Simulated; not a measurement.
# The In2Te2 bilayer (AB) between two gates, part 3 of 3

Aim: screening and gap of the neutral In2Te2 bilayer (AB) between oppositely charged gates.

Plane-wave DFT, PBE-D3(BJ), built-in PAW.

So far, gap, the smaller of path and mesh (eV): step 3 (gated layer, displacement field 0, start network) 0.983; step 4 (displacement field 0.905 V/nm) 0.980; step 5 (displacement field 1.81 V/nm) 0.970; step 6 (displacement field 2.71 V/nm) 0.956.

## Step 7: Gated layer, displacement field 3.62 V/nm

Input file input.yaml:

```yaml
crystal:
  lattice:
    - [4.3179622814, 0.0, 0.0]
    - [-2.1589811407, 3.7394650282, 0.0]
    - [0.0, 0.0, 58.2057509535]
  atoms:
    - { symbol: Te, position: [0.3333333333, 0.6666666667, 0.3771105027] }
    - { symbol: In, position: [0.0, 0.0, 0.4012009235] }
    - { symbol: In, position: [0.0, 0.0, 0.4491090333] }
    - { symbol: Te, position: [0.3333333333, 0.6666666667, 0.4731325563] }
    - { symbol: Te, position: [0.6666666667, 0.3333333333, 0.526776634] }
    - { symbol: In, position: [0.3333333333, 0.6666666667, 0.550884914] }
    - { symbol: In, position: [0.3333333333, 0.6666666667, 0.5987981563] }
    - { symbol: Te, position: [0.6666666667, 0.3333333333, 0.6228894973] }
  periodic: [true, true, false]
  symmetry: { detect: true }
kpoints:
  mp_grid: { grid: [18, 18, 1] }
  band_path:
    path: [[0, 0, 0], [0.5, 0, 0], [0.33333333, 0.33333333, 0], [0, 0, 0]]
    npoints: 16
hamiltonian:
  xc: pbe
  dispersion: d3bj
scf:
  occupations: { method: fermi_dirac, width: 0.02585 }
  convergence: { dr2_threshold: 1.0e-10 }
output:
  forces: true
  eigenvalues: true
  dos: { projected: true, e_range: [-3, 3], de: 0.01 }
  write_potential: true
  write_density: true
  volumetric_format: npy
  elf: true
external_charges:
  - { charge: 0, barrier: 10, axis: 3, height: 39.756, sigma: 0.25 }
  - { charge: -0.032294, axis: 3, height: 41.256, sigma: 0.5 }
  - { charge: 0, barrier: 10, axis: 3, height: 18.45, sigma: 0.25 }
  - { charge: 0.032294, axis: 3, height: 16.95, sigma: 0.5 }
```

Run with:

```sh
$ dft run input.yaml --threads 4 --pin off --max-ram 16384MiB --backend cpu --events-out ev --progress --plain --runs-dir out
```

Numbers of over 12 decimals in the logs are rounded to 6 here.

The log of the run:

```text
[...]
Crystal: 8 atoms, lattice volume = 939.841 Å³
Basis set: ecut = 420 eV, 18381 PW (Γ), exchange–correlation on 60×60×800 points (8 copies of the dense FFT grid, shifted against one another)
Bands: 70, of which v1, the nominal top of the filled ones, is band 58 counted from 1 (57 counted from 0)
Symmetry: 6 space group operations
[...]
k-points: 37 of 324 (time reversal used)
[...]
--- Band table (eV; the first three rows and the last of 37) ---
  k-point 0: bands = [... 54 lower, -5.5769, -5.4367, -5.4367, -5.0260, -4.0128, -3.3123, -3.0258, -2.8056, ... 8 higher]
  k-point 1: bands = [... 54 lower, -5.6143, -5.5820, -5.4760, -4.9725, -3.7924, -3.1805, -2.8738, -2.6357, ... 8 higher]
  k-point 2: bands = [... 54 lower, -5.7207, -5.5890, -5.5834, -4.9574, -3.4085, -2.9874, -2.5941, -2.3538, ... 8 higher]
  k-point 36: bands = [... 54 lower, -6.8769, -6.8538, -6.3846, -6.3439, -3.3634, -3.2113, -2.8597, -2.8235, ... 8 higher]
[key lines of the parts left out:]
SCF converged after 18 iterations
Free energy (F): -50316.073368 eV
Fermi energy:    -4.455690 eV
```

Elapsed: 4.1 min, on 4 threads of Arm Neoverse V1, shared host; peak memory 3.4 GiB.

The gap, the smaller of path and mesh, is 0.937 eV.

## Step 8: Gated layer, displacement field -1.81 V/nm

input.yaml: that of step 7 with these lines changed.

```diff
@@ -37,4 +37,4 @@
   - { charge: 0, barrier: 10, axis: 3, height: 39.756, sigma: 0.25 }
-  - { charge: -0.032294, axis: 3, height: 41.256, sigma: 0.5 }
+  - { charge: 0.016147, axis: 3, height: 41.256, sigma: 0.5 }
   - { charge: 0, barrier: 10, axis: 3, height: 18.45, sigma: 0.25 }
-  - { charge: 0.032294, axis: 3, height: 16.95, sigma: 0.5 }
+  - { charge: -0.016147, axis: 3, height: 16.95, sigma: 0.5 }
```

The log of the run:

```text
[...]
Crystal: 8 atoms, lattice volume = 939.841 Å³
Basis set: ecut = 420 eV, 18381 PW (Γ), exchange–correlation on 60×60×800 points (8 copies of the dense FFT grid, shifted against one another)
Bands: 70, of which v1, the nominal top of the filled ones, is band 58 counted from 1 (57 counted from 0)
Symmetry: 6 space group operations
[...]
k-points: 37 of 324 (time reversal used)
[...]
--- Band table (eV; the first three rows and the last of 37) ---
  k-point 0: bands = [... 54 lower, -5.5826, -5.4720, -5.4720, -5.0350, -3.9821, -3.3350, -2.9637, -2.8432, ... 8 higher]
  k-point 1: bands = [... 54 lower, -5.6209, -5.5805, -5.5101, -4.9795, -3.7596, -3.2051, -2.8163, -2.6684, ... 8 higher]
  k-point 2: bands = [... 54 lower, -5.7294, -5.6144, -5.5819, -4.9609, -3.3724, -3.0042, -2.5667, -2.3699, ... 8 higher]
  k-point 36: bands = [... 54 lower, -6.7106, -6.6262, -6.6088, -6.3307, -3.3711, -3.0671, -2.9846, -2.8076, ... 8 higher]
[key lines of the parts left out:]
SCF converged after 18 iterations
Free energy (F): -50316.106242 eV
Fermi energy:    -4.455086 eV
```

Elapsed: 4.2 min, on 4 threads; peak memory 3.4 GiB; 16 min of CPU time.

The density of states has structure finer than the step of the table below, so its rows give means over 0.1 eV, whole bins alone (the curve runs from -3 to 2.46 eV). Peaks (eV: height): -2.80: 12.9, -2.38: 14.1, -2.32: 16.1, -2.17: 13.8, -1.98: 20.0, -1.12: 13.3, 1.48: 12.9.

The density of states by energy, zero at the Fermi level of the run, which the smearing sets inside the gap; means over each step:

```csv
energy (eV),density of states (states/eV a cell)
-2.9,5.45
-2.8,10.0
-2.7,8.78
-2.6,7.69
-2.5,6.61
-2.4,9.37
-2.3,10.1
-2.2,9.18
-2.1,9.14
-2.0,14.1
-1.9,11.8
-1.8,8.18
-1.7,7.39
-1.6,6.09
-1.5,5.49
-1.4,4.63
-1.3,4.30
-1.2,4.49
-1.1,5.03
-1.0,1.11
-0.9,0.889
-0.8,0.870
-0.7,0.885
-0.6,1.08
-0.5,1.24
-0.4,0
-0.3,0
-0.2,0
-0.1,0
0.0,0
0.1,0
0.2,0
0.3,0
0.4,0
0.5,0.463
0.6,1.02
0.7,1.11
0.8,1.80
0.9,2.47
1.0,2.78
1.1,3.90
1.2,6.11
1.3,9.97
1.4,7.77
1.5,9.58
1.6,8.55
1.7,7.99
1.8,6.24
1.9,4.76
2.0,2.97
2.1,1.91
2.2,0.747
2.3,0
2.4,0.0137
```

The gap, the smaller of path and mesh, is 0.969 eV.

## Step 9: The series together

This step: plane-wave DFT, PBE-D3(BJ), built-in PAW; response to a displacement field between two gates.

The potential behind each gate is read from every run and counted from the uncharged case.

This step gave:

```
electrostatic distance between the gates : 8.596 Å
geometric distance between the gates     : 24.31 Å
```

Electron's potential behind the upper gate less behind the lower, less the value without field. Table of step of the electron's potential energy between the gates by displacement field D/eps0:

```csv
displacement field D/eps0 (V/nm),step of the electron's potential energy between the gates (eV)
-1.81,-1.56
0.00,0
0.90,0.778
1.81,1.56
2.71,2.33
3.62,3.11
```

The smaller of the gaps on the path and on the k-mesh, counted as 0 under 0.03 eV. Gap against displacement field D/eps0:

```csv
displacement field D/eps0 (V/nm),gap (eV)
-1.81,0.969
0.00,0.983
0.90,0.980
1.81,0.971
2.71,0.956
3.62,0.937
```

By hand: 3.62 V/nm over the 24.31 Å between the sheets would give 8.80 V in vacuum; the run has 3.11 V, as over 8.59 Å.

## Step 10: Varying the input: basis.ecutwfc = "40.4 Ry"

This step: plane-wave DFT, PBE-D3(BJ), built-in PAW.

A run with a changed input: it repeats the earlier run at 0.905 V/nm with basis.ecutwfc to 40.4 Ry.

input.yaml: that of step 8 with these lines changed.

```diff
@@ -30,3 +30,2 @@
   eigenvalues: true
-  dos: { projected: true, e_range: [-3, 3], de: 0.01 }
   write_potential: true
@@ -34,7 +33,8 @@
   volumetric_format: npy
-  elf: true
 external_charges:
   - { charge: 0, barrier: 10, axis: 3, height: 39.756, sigma: 0.25 }
-  - { charge: 0.016147, axis: 3, height: 41.256, sigma: 0.5 }
+  - { charge: -0.008073, axis: 3, height: 41.256, sigma: 0.5 }
   - { charge: 0, barrier: 10, axis: 3, height: 18.45, sigma: 0.25 }
-  - { charge: -0.016147, axis: 3, height: 16.95, sigma: 0.5 }
+  - { charge: 0.008073, axis: 3, height: 16.95, sigma: 0.5 }
+basis:
+  ecutwfc: "40.4 Ry"
```

The log of the run:

```text
[...]
Crystal: 8 atoms, lattice volume = 939.841 Å³
Basis set: ecut = 549.670002 eV, 27553 PW (Γ), exchange–correlation on 72×72×900 points (8 copies of the dense FFT grid, shifted against one another)
Bands: 70, of which v1, the nominal top of the filled ones, is band 58 counted from 1 (57 counted from 0)
Symmetry: 6 space group operations
[...]
k-points: 37 of 324 (time reversal used)
[...]
SCF iter  19: F=-50316.125790 eV  HF=-50316.125790 eV  |F-HF|=1.31e-10  |Δ(HF+E_count)|=  2.76e-10  Δρ=2.83e-8  dr2=1.06e-11  ethr=1.00e-12  ⟨swp⟩=23.3  Hψ=23104  notcnv=0
SCF 1 converged in 19 iterations: F = -50316.125790 eV  dr2 = 1.06e-11
[...]
SCF converged after 19 iterations
Free energy (F): -50316.125790 eV
[...]
Internal energy: -50316.125790 eV  (E = F + TS)
E sigma→0 (E₀):  -50316.125790 eV
Fermi energy:    -4.445508 eV
[...]
--- Forces (eV/Å), atoms and charges each counted from 1 ---
  atom   1  Te     0.00000000     0.00000000     0.00243312
  atom   2  In     0.00000000    -0.00000000     0.01225951
  atom   3  In     0.00000000    -0.00000000     0.01268771
  atom   4  Te     0.00000000     0.00000000    -0.01015832
  atom   5  Te     0.00000000     0.00000000    -0.01073709
  atom   6  In    -0.00000000    -0.00000000     0.00871254
  atom   7  In     0.00000000    -0.00000000     0.01198746
  atom   8  Te    -0.00000000     0.00000000    -0.02539867
  external charge   1     0.00000000     0.00000000     0.01552080
  external charge   2     0.00000000     0.00000000    -0.00036553
  external charge   3     0.00000000     0.00000000    -0.01730617
  external charge   4     0.00000000     0.00000000     0.00036477
  max |Σ_I F_I| component, the external charges' with the atoms': 1.28e-7 eV/Å
--- Band table (eV; the first three rows and the last of 37) ---
  k-point 0: bands = [... 54 lower, -5.6097, -5.5360, -5.5360, -5.0343, -3.9821, -3.3154, -2.9491, -2.8802, ... 8 higher]
  k-point 1: bands = [... 54 lower, -5.6508, -5.5825, -5.5700, -4.9831, -3.7539, -3.1969, -2.7724, -2.7265, ... 8 higher]
  k-point 2: bands = [... 54 lower, -5.7639, -5.6661, -5.5716, -4.9700, -3.3523, -3.0193, -2.4918, -2.4449, ... 8 higher]
  k-point 36: bands = [... 54 lower, -6.7808, -6.7356, -6.4986, -6.3572, -3.3383, -3.0917, -2.9565, -2.8324, ... 8 higher]
```

It took 6.2 min on 4 threads; peak memory 3.9 GiB; 25 min of CPU time.

This step gave:

```
gap on the k-mesh                                                                   : 0.9796 eV
gap along the path                                                                  : 0.9810 eV
smallest direct gap along the path                                                  : 1.052 eV
gap, the smaller of path and mesh                                                   : 0.9796 eV
potential beyond the upper barrier and gate, less the barrier, from the Fermi level : 4.810 eV
```

Electronic bands along the path, in eV, zero at the Fermi level of the run, which the smearing sets inside the gap:

```csv
point,band 55,band 56,band 57,band 58,band 59,band 60,band 61,band 62
Γ,-1.16,-1.09,-1.09,-0.59,0.46,1.13,1.50,1.57
halfway,-1.75,-1.61,-1.21,-0.95,1.21,1.34,1.46,1.68
M,-2.19,-2.03,-1.96,-1.87,0.50,0.75,1.17,1.39
halfway,-2.32,-2.20,-1.97,-1.83,1.09,1.21,1.56,1.70
K,-2.34,-2.29,-2.05,-1.91,1.11,1.35,1.49,1.61
halfway,-2.16,-2.07,-1.20,-1.06,1.51,1.74,1.94,2.03
Γ,-1.16,-1.09,-1.09,-0.59,0.46,1.13,1.50,1.57
```

```csv
quantity,this run,earlier run,difference
gap along the path (eV),0.9810,0.9810,1.9e-5
smallest direct gap along the path (eV),1.052,1.052,2.4e-5
gap on the k-mesh (eV),0.9796,0.9796,1.9e-5
"potential beyond the upper barrier and gate, less the barrier, from the Fermi level (eV)",4.810,4.810,0
```

Nothing in the table moves by 0.01 in its unit. The run took 19 SCF cycles against 18.

The path shows an indirect gap of 0.98 eV (valence top between Γ and M, conduction bottom at Γ). The least direct gap is 1.05 eV.

## Step 11: A changed input

Another changed input: it repeats the earlier run at 0.905 V/nm with scf.convergence.dr2_threshold from 1e-10 to 1e-09, scf.mixing.algorithm to anderson, scf.mixing.beta to 0.5 and crystal.symmetry from detect: true to detect: false.

input.yaml: that of step 10 with these lines changed.

```diff
@@ -15,3 +15,3 @@
   periodic: [true, true, false]
-  symmetry: { detect: true }
+  symmetry: { detect: false }
 kpoints:
@@ -26,3 +26,4 @@
   occupations: { method: fermi_dirac, width: 0.02585 }
-  convergence: { dr2_threshold: 1.0e-10 }
+  convergence: { dr2_threshold: 1.0e-09 }
+  mixing: { algorithm: anderson, beta: 0.5 }
 output:
@@ -38,3 +39 @@
   - { charge: 0.008073, axis: 3, height: 16.95, sigma: 0.5 }
-basis:
-  ecutwfc: "40.4 Ry"
```

The log of the run:

```text
[...]
Crystal: 8 atoms, lattice volume = 939.841 Å³
Basis set: ecut = 420 eV, 18381 PW (Γ), exchange–correlation on 60×60×800 points (8 copies of the dense FFT grid, shifted against one another)
Bands: 70, of which v1, the nominal top of the filled ones, is band 58 counted from 1 (57 counted from 0)
Symmetry: 1 space group operations
k-points: 164 of 324 (time reversal used)
[...]
SCF iter  17: F=-50316.116213 eV  HF=-50316.116213 eV  |F-HF|=2.04e-10  |Δ(HF+E_count)|=  9.46e-11  Δρ=1.22e-7  dr2=9.81e-11  ethr=1.00e-12  ⟨swp⟩=22.7  Hψ=101901  notcnv=0
SCF 1 converged in 17 iterations: F = -50316.116213 eV  dr2 = 9.81e-11
[...]
SCF converged after 17 iterations
Stability not checked: this state was not tested for a lower state beside it, because the mixer in use, unlike msr1, does not test its closes by its own steps (another_mixer; see scf.mixing.algorithm and scf.lower_state_search)
Free energy (F): -50316.116213 eV
[...]
Internal energy: -50316.116213 eV  (E = F + TS)
E sigma→0 (E₀):  -50316.116213 eV
Fermi energy:    -4.445527 eV
[...]
--- Forces (eV/Å), atoms and charges each counted from 1 ---
  atom   1  Te     0.00000000     0.00000000     0.00157134
  atom   2  In     0.00000000    -0.00000001     0.01240955
  atom   3  In    -0.00000000    -0.00000001     0.01254756
  atom   4  Te     0.00000000    -0.00000000    -0.00938072
  atom   5  Te    -0.00000000     0.00000000    -0.01153003
  atom   6  In     0.00000000    -0.00000000     0.00886312
  atom   7  In     0.00000000    -0.00000000     0.01184886
  atom   8  Te    -0.00000000     0.00000000    -0.02454331
  external charge   1     0.00000000     0.00000000     0.01552095
  external charge   2     0.00000000     0.00000000    -0.00036556
  external charge   3     0.00000000     0.00000000    -0.01730627
  external charge   4     0.00000000     0.00000000     0.00036474
  max |Σ_I F_I| component, the external charges' with the atoms': 2.35e-7 eV/Å
--- Band table (eV; the first three rows and the last of 164) ---
  k-point 0: bands = [... 54 lower, -5.6097, -5.5361, -5.5361, -5.0343, -3.9821, -3.3154, -2.9492, -2.8802, ... 8 higher]
  k-point 1: bands = [... 54 lower, -5.6508, -5.5825, -5.5700, -4.9831, -3.7539, -3.1970, -2.7725, -2.7266, ... 8 higher]
  k-point 2: bands = [... 54 lower, -5.7640, -5.6661, -5.5716, -4.9700, -3.3524, -3.0193, -2.4918, -2.4449, ... 8 higher]
  k-point 163: bands = [... 54 lower, -6.6354, -6.4745, -6.4071, -6.3205, -3.9439, -3.6915, -3.2798, -3.0543, ... 8 higher]
```

The job ended after 13 min (4 threads; peak memory 6.4 GiB; 54 min of CPU time).

The electronic bands at the labelled points (eV, zero at the Fermi level of the run, which the smearing sets inside the gap):

```csv
point,band 55,band 56,band 57,band 58,band 59,band 60,band 61,band 62
Γ,-1.16,-1.09,-1.09,-0.59,0.46,1.13,1.50,1.57
halfway,-1.75,-1.61,-1.21,-0.95,1.21,1.34,1.46,1.68
M,-2.19,-2.03,-1.96,-1.87,0.50,0.75,1.17,1.39
halfway,-2.32,-2.20,-1.97,-1.83,1.09,1.21,1.56,1.71
K,-2.34,-2.29,-2.05,-1.91,1.11,1.35,1.49,1.61
halfway,-2.16,-2.07,-1.20,-1.06,1.51,1.74,1.94,2.03
Γ,-1.16,-1.09,-1.09,-0.59,0.46,1.13,1.50,1.57
```

```csv
quantity,this run,earlier run,difference
gap along the path (eV),0.9810,0.9810,0
smallest direct gap along the path (eV),1.052,1.052,0
gap on the k-mesh (eV),0.9796,0.9796,3.3e-7
"potential beyond the upper barrier and gate, less the barrier, from the Fermi level (eV)",4.810,4.810,0
```

Nothing in the table moves by 0.01 in its unit. The run took 17 SCF cycles against 18.

The path shows an indirect gap of 0.98 eV (valence top between Γ and M, conduction bottom at Γ). The least direct gap is 1.05 eV.

## Step 12: Summary of results

| Property | Result |
| --- | --- |
| gap with uncharged gates | 0.983 eV |
| electrostatic distance between the gates | 8.60 Å |
| geometric distance between the gates | 24.3 Å |
| gap at 3.62 V/nm | 0.937 eV |

The gap goes from 0.98 to 0.94 eV at 3.6 V/nm. The layers screen the field: the voltage is that of a vacuum gap 15.7 Å narrower than the real distance. The gates are charged sheets behind model barriers, not atoms. Gaps are the smaller of those on the path and on the mesh; band edges between these points would make them smaller still. Spin-orbit coupling is left out, which matters for the bands of elements this heavy.

[Logs are printed without paths, hosts, clocks, repeated set-up lines and the standing remarks that a program may print on its own settings, such as how far it seeks lower states.]

[Hosts, paths, dates, database ids (printed as entryN), source tags and the programs' standing remarks are cut or masked in the printed files.]

[Maps of the electrostatic potential energy from the program leave out the sawtooth potential of an applied field or a dipole correction, so their vacuum need not be flat; planar profiles and work functions include it.]
